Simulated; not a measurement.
# AlN/LiF: band offsets and transmission through a thin layer, part 2 of 3

Aim: the band alignment of AlN/LiF and what a thin layer of the second crystal passes. The lead is AlN rock salt(001) and the layer set into it LiF rock salt(001), on a common net of side 2.878 Å (+0.0 % and +0.0 % against typed lattice constants near PBE's). Layer spacings come from each crystal relaxed along the normal on that net, and the joins take the mean spacing. The first steps treat the bulk crystals alone.

PBE DFT, plane waves, PAW files (the session's first sound run).

So far. Step 6 (Transmission through the layer, stack AlN 9 / LiF 1 …): At the listed wavevectors the lead's channels close after +0.00 eV and open again at +4.60 eV (grid energies). At +4.80 eV, 0.2 eV over the upper of these grid energies, the mean transmission is 0.50, and at -0.20 eV it is 0.033. In the worse lead the potential repeats within 0.8 meV, which the program lets pass.

The structure was built from a prototype and need not be the compound's stable phase.

## 8. T(E) of the stack, stack AlN 9 / LiF 4, barrier thickness 8.13 Å

System of this step: AlN (9) / LiF (4). The cell holds 26 atoms: 9 N, 9 Al, 4 F and 4 Li. Cell: a = 2.878 Å, b = 2.878 Å, c = 26.530 Å, α = 86.9°, β = 86.9°, γ = 90.0°. Regions: 0: AlN, 18 atoms (9 N and 9 Al); 1: LiF, 8 atoms (4 F and 4 Li). The structure's axis is c.

Input file input.yaml:

```yaml
crystal:
  lattice:
    - [2.878, 0.0, 0.0]
    - [0.0, 2.878, 0.0]
    - [1.439, 1.439, 26.4523200281]
  atoms:
    - { symbol: "N", position: [0.0, 0.0, 0.0] }
    - { symbol: Al, position: [0.5, 0.5, 0.0] }
    - { symbol: "N", position: [0.4615263353, 0.4615263353, 0.0769473294] }
    - { symbol: Al, position: [-0.0384736647, -0.0384736647, 0.0769473294] }
    - { symbol: "N", position: [-0.0769473294, -0.0769473294, 0.1538946588] }
    - { symbol: Al, position: [0.4230526706, 0.4230526706, 0.1538946588] }
    - { symbol: "N", position: [0.3845790059, 0.3845790059, 0.2308419883] }
    - { symbol: Al, position: [-0.1154209941, -0.1154209941, 0.2308419883] }
    - { symbol: "N", position: [-0.1538946588, -0.1538946588, 0.3077893177] }
    - { symbol: Al, position: [0.3461053412, 0.3461053412, 0.3077893177] }
    - { symbol: "N", position: [0.3076316765, 0.3076316765, 0.3847366471] }
    - { symbol: Al, position: [-0.1923683235, -0.1923683235, 0.3847366471] }
    - { symbol: "N", position: [-0.2308419883, -0.2308419883, 0.4616839765] }
    - { symbol: Al, position: [0.2691580117, 0.2691580117, 0.4616839765] }
    - { symbol: "N", position: [0.230684347, 0.230684347, 0.5386313059] }
    - { symbol: Al, position: [-0.269315653, -0.269315653, 0.5386313059] }
    - { symbol: "N", position: [-0.3077893177, -0.3077893177, 0.6155786354] }
    - { symbol: Al, position: [0.1922106823, 0.1922106823, 0.6155786354] }
    - { symbol: F, position: [0.1537567228, 0.1537567228, 0.6924865545] }
    - { symbol: Li, position: [-0.3462432772, -0.3462432772, 0.6924865545] }
    - { symbol: F, position: [-0.3846775316, -0.3846775316, 0.7693550633] }
    - { symbol: Li, position: [0.1153224684, 0.1153224684, 0.7693550633] }
    - { symbol: F, position: [0.076888214, 0.076888214, 0.8462235721] }
    - { symbol: Li, position: [-0.423111786, -0.423111786, 0.8462235721] }
    - { symbol: F, position: [-0.4615460404, -0.4615460404, 0.9230920809] }
    - { symbol: Li, position: [0.0384539596, 0.0384539596, 0.9230920809] }
kpoints:
  mp_grid: { grid: [8, 8, 1] }
scf:
  occupations: { method: fixed }
  max_iter: 120
hamiltonian:
  xc: pbe
output:
  eigenvalues: true
  transmission:
    leads: [[8, 10]]
    kpoints: [[0.0, 0.0], [0.5, 0.5]]
    e_range: [-1.5, 6.4]
    de: 0.1
  write_potential: true
  write_density: true
  volumetric_format: npy
```

Command:

```
$ dft run input.yaml --threads 4 --pin off --max-ram 10240MiB --backend cpu --events-out ev --progress --plain --runs-dir out
```

Elapsed: 17 s, on 4 threads of AMD EPYC 7R43, shared host; peak memory 0.91 GiB; 63 s of CPU time.

At the listed wavevectors the lead's channels close after +0.00 eV and open again at +4.60 eV (grid energies). At +4.80 eV, 0.2 eV over the upper of these grid energies, the mean transmission is 0.016, and at -0.20 eV it is 1.6e-6. In the worse lead the potential repeats within 0.2 meV, which the program lets pass.

## 9. Transmission through the layer, stack AlN 9 / LiF 6, barrier thickness 12.2 Å

System of this step: AlN (9) / LiF (6). The cell holds 30 atoms: 9 N, 9 Al, 6 F and 6 Li. Cell: a = 2.878 Å, b = 2.878 Å, c = 30.587 Å, α = 87.3°, β = 87.3°, γ = 90.0°. Regions: 0: AlN, 18 atoms (9 N and 9 Al); 1: LiF, 12 atoms (6 F and 6 Li). The structure's axis is c.

Input file input.yaml:

```yaml
crystal:
  lattice:
    - [2.878, 0.0, 0.0]
    - [0.0, 2.878, 0.0]
    - [1.439, 1.439, 30.5190208182]
  atoms:
    - { symbol: "N", position: [0.0, 0.0, 0.0] }
    - { symbol: Al, position: [0.5, 0.5, 0.0] }
    - { symbol: "N", position: [0.4666530031, 0.4666530031, 0.0666939937] }
    - { symbol: Al, position: [-0.0333469969, -0.0333469969, 0.0666939937] }
    - { symbol: "N", position: [-0.0666939937, -0.0666939937, 0.1333879875] }
    - { symbol: Al, position: [0.4333060063, 0.4333060063, 0.1333879875] }
    - { symbol: "N", position: [0.3999590094, 0.3999590094, 0.2000819812] }
    - { symbol: Al, position: [-0.1000409906, -0.1000409906, 0.2000819812] }
    - { symbol: "N", position: [-0.1333879875, -0.1333879875, 0.2667759749] }
    - { symbol: Al, position: [0.3666120125, 0.3666120125, 0.2667759749] }
    - { symbol: "N", position: [0.3332650157, 0.3332650157, 0.3334699687] }
    - { symbol: Al, position: [-0.1667349843, -0.1667349843, 0.3334699687] }
    - { symbol: "N", position: [-0.2000819812, -0.2000819812, 0.4001639624] }
    - { symbol: Al, position: [0.2999180188, 0.2999180188, 0.4001639624] }
    - { symbol: "N", position: [0.2665710219, 0.2665710219, 0.4668579561] }
    - { symbol: Al, position: [-0.2334289781, -0.2334289781, 0.4668579561] }
    - { symbol: "N", position: [-0.2667759749, -0.2667759749, 0.5335519498] }
    - { symbol: Al, position: [0.2332240251, 0.2332240251, 0.5335519498] }
    - { symbol: F, position: [0.1998941076, 0.1998941076, 0.6002117847] }
    - { symbol: Li, position: [-0.3001058924, -0.3001058924, 0.6002117847] }
    - { symbol: F, position: [-0.3334187304, -0.3334187304, 0.6668374608] }
    - { symbol: Li, position: [0.1665812696, 0.1665812696, 0.6668374608] }
    - { symbol: F, position: [0.1332684316, 0.1332684316, 0.7334631369] }
    - { symbol: Li, position: [-0.3667315684, -0.3667315684, 0.7334631369] }
    - { symbol: F, position: [-0.4000444065, -0.4000444065, 0.800088813] }
    - { symbol: Li, position: [0.0999555935, 0.0999555935, 0.800088813] }
    - { symbol: F, position: [0.0666427555, 0.0666427555, 0.866714489] }
    - { symbol: Li, position: [-0.4333572445, -0.4333572445, 0.866714489] }
    - { symbol: F, position: [-0.4666700825, -0.4666700825, 0.9333401651] }
    - { symbol: Li, position: [0.0333299175, 0.0333299175, 0.9333401651] }
kpoints:
  mp_grid: { grid: [8, 8, 1] }
scf:
  occupations: { method: fixed }
  max_iter: 120
hamiltonian:
  xc: pbe
output:
  eigenvalues: true
  dos: { projected: true, e_range: [-5, 7], de: 0.05 }
  transmission:
    leads: [[8, 10]]
    kpoints: [[0.0, 0.0], [0.5, 0.5]]
    e_range: [-1.5, 6.4]
    de: 0.1
  write_potential: true
  write_density: true
  volumetric_format: npy
checkpoint:
  write: b6.run
  compress: false
  write_wavefunctions: false
```

Elapsed: 26 s, on 4 threads; peak memory 1.1 GiB.

At the listed wavevectors the lead's channels close after +0.00 eV and open again at +4.60 eV (grid energies). At +4.80 eV, 0.2 eV over the upper of these grid energies, the mean transmission is 0.026, and at -0.20 eV it is 2.6e-9. In the worse lead the potential repeats within 0.7 meV, which the program lets pass.

## 10. The series together

Times are for 4 threads of AMD EPYC 7R43, shared host. Results by setting:

```
no.  barrier thickness (Å)  potential step in the lower lead (meV)   time  memory (GiB)
  1                   2.03                                     0.8  8.8 s          0.63
  2                    6.1                                     0.2   14 s          0.77
  3                   8.13                                     0.2   17 s          0.91
  4                   12.2                                     0.7   26 s           1.1
```

The runs together. The transmission, mean over the listed wavevectors by energy, zero at the highest filled level on the SCF mesh:

```
energy (eV)    2.03      6.1     8.13    12.2
     -1.500   0.113   9.5e-5   2.7e-6  2.2e-9
     -1.000  0.0948   8.8e-5   2.8e-6  2.7e-9
     -0.500  0.0611   6.7e-5   2.4e-6  3.2e-9
      0.000  0.0103   1.4e-5   6.0e-7  1.1e-9
      0.500       0        0        0       0
      1.000       0        0        0       0
      1.500       0        0        0       0
      2.000       0        0        0       0
      2.500       0        0        0       0
      3.000       0        0        0       0
      3.500       0        0        0       0
      4.000       0        0        0       0
      4.500       0        0        0       0
      4.600   0.576  0.00817  0.00710   0.380
      4.800   0.496    0.489   0.0157  0.0259
      5.000   0.426   0.0792   0.0507  0.0392
      5.200   0.390   0.0653    0.442   0.302
      5.500   0.757    0.494    0.149   0.151
      5.900   0.591    0.318    0.485   0.493
      6.000   0.557    0.301    0.499   0.437
```

## 11. Aligning the bands

This step: Band offsets by the line-up of averaged potentials, PBE DFT, plane waves, PAW files.

The middles of both crystals in the thickest stack are taken as bulk-like. The averaged potential there ties each bulk run's band edges to one scale.

Input file align.yaml:

```yaml
offset:
  left: { bulk: { run: AlN.run }, window: [6.615, 10.686], period: 2.0354 }
  right: { bulk: { run: LiF.run }, window: [21.877, 25.943], period: 2.0334 }
  interface: { run: b6.run, axis: 3 }
```

Command:

```
$ dft align-bands align.yaml -- --threads 4 --pin off
```

It took 0.21 s on 4 threads.

Numbers from this step:

* valence-band offset: -5.806 eV
* conduction-band offset: -1.418 eV
* line-up of the mean potentials: 1.903 eV
* climb of the potential across the left window: 1.19e-4 eV
* climb of the potential across the right window: -0.005577 eV

The valence offset is -5.81 eV. Inside the windows the averaged potential varies by 0.0059 eV at most, within the program's limit of 0.03 eV. By hand: the valence edge lies +6.784 eV from the mean potential in the first crystal and -0.925 eV in the second, and the means differ by +1.903 eV across the join, so the offset is (-0.925) − (+6.784) + (+1.903) = -5.806 eV.

## 12. The alignment as a diagram

This step: Band alignment, PBE DFT, plane waves, PAW files.

No new run: the edges on one scale.

Band alignment, in eV, zero at the valence edge of the left side:

```
           conduction bottom  valence top
AlN (PBE)               4.43         0.00
LiF (PBE)               3.02        -5.81
```

## 13. Relaxing the interfaces

This step: PBE DFT, plane waves, PAW files.

The stack is relaxed at a fixed cell, since the spacings at the joins were only estimated. The total length stays as laid. The atoms in the middle of the lead are held.

Edit input.yaml of step 9 so:

```diff
@@ -43,16 +43,7 @@
   xc: pbe
+relax:
+  f_tol: 0.03
+  max_steps: 40
+  constraints: [{ sites: [2, 3, 4, 5, 6, 7, 8, 9, 10, 11, 12, 13, 14, 15] }]
 output:
-  eigenvalues: true
-  dos: { projected: true, e_range: [-5, 7], de: 0.05 }
-  transmission:
-    leads: [[8, 10]]
-    kpoints: [[0.0, 0.0], [0.5, 0.5]]
-    e_range: [-1.5, 6.4]
-    de: 0.1
-  write_potential: true
-  write_density: true
-  volumetric_format: npy
-checkpoint:
-  write: b6.run
-  compress: false
-  write_wavefunctions: false
+  forces: true
```

Command:

```
$ dft run input.yaml --threads 4 --pin off --max-ram 10240MiB --backend cpu --events-out ev --progress --plain --runs-dir out
```

Wall time 59 s (4 threads); peak memory 1.1 GiB; 3.7 min of CPU time.

Relaxation path:

```
step  energy less that of the first step (eV)  largest force component (eV/Å)
   1                                   0.0000                          1.0446
   2                                  -0.0459                          0.5546
   3                                  -0.0750                          0.0859
   4                                  -0.0794                          0.0526
   5                                  -0.0797                          0.0670
   6                                  -0.0800                          0.0014
   7                                  -0.0800                          0.0015
```

The atoms that moved most (Å):

```
atom     dx     dy      dz  length
 F19  0.000  0.000   0.074   0.074
 F29  0.000  0.000  -0.074   0.074
Li22  0.000  0.000   0.053   0.053
Li28  0.000  0.000  -0.053   0.053
 F21  0.000  0.000   0.044   0.044
 F27  0.000  0.000  -0.044   0.044
 Al2  0.000  0.000   0.035   0.035
Al18  0.000  0.000  -0.035   0.035
```

Final coordinates:

```xyz
30
Lattice="2.8780 0.0000 0.0000 0.0000 2.8780 0.0000 1.4390 1.4390 30.5190" Properties=species:S:1:pos:R:3 pbc="T T T"
N     0.0000    0.0000   -0.0110
Al    1.4390    1.4390    0.0346
N     1.4390    1.4390    2.0354
Al    0.0000    0.0000    2.0354
N     0.0000    0.0000    4.0709
Al    1.4390    1.4390    4.0709
N     1.4390    1.4390    6.1063
Al    0.0000    0.0000    6.1063
N     0.0000    0.0000    8.1417
Al    1.4390    1.4390    8.1417
N     1.4390    1.4390   10.1772
Al    0.0000    0.0000   10.1772
N     0.0000    0.0000   12.2126
Al    1.4390    1.4390   12.2126
N     1.4390    1.4390   14.2480
Al    0.0000    0.0000   14.2480
N     0.0000    0.0000   16.2945
Al    1.4390    1.4390   16.2489
F     1.4390    1.4390   18.3923
Li    0.0000    0.0000   18.3513
F     0.0000    0.0000   20.3948
Li    1.4390    1.4390   20.4041
F     1.4390    1.4390   22.4005
Li    0.0000    0.0000   22.3984
F     0.0000    0.0000   24.4020
Li    1.4390    1.4390   24.4041
F     1.4390    1.4390   26.4077
Li    0.0000    0.0000   26.3984
F     0.0000    0.0000   28.4102
Li    1.4390    1.4390   28.4512
```

Numbers from this step:

| Quantity | Value |
| --- | --- |
| free energy | -14411.5261 eV |
| Fermi energy | 8.631 eV |

The largest force component on a free atom ends at 0.0015 eV/Å.

(Part 2 of 3 ends here.)

[Logs are printed without paths, hosts, clocks, repeated set-up lines and the standing remarks that a program may print on its own settings, such as how far it seeks lower states.]

[Hosts, paths, dates, database ids (printed as entryN), source tags and the programs' standing remarks are cut or masked in the printed files.]
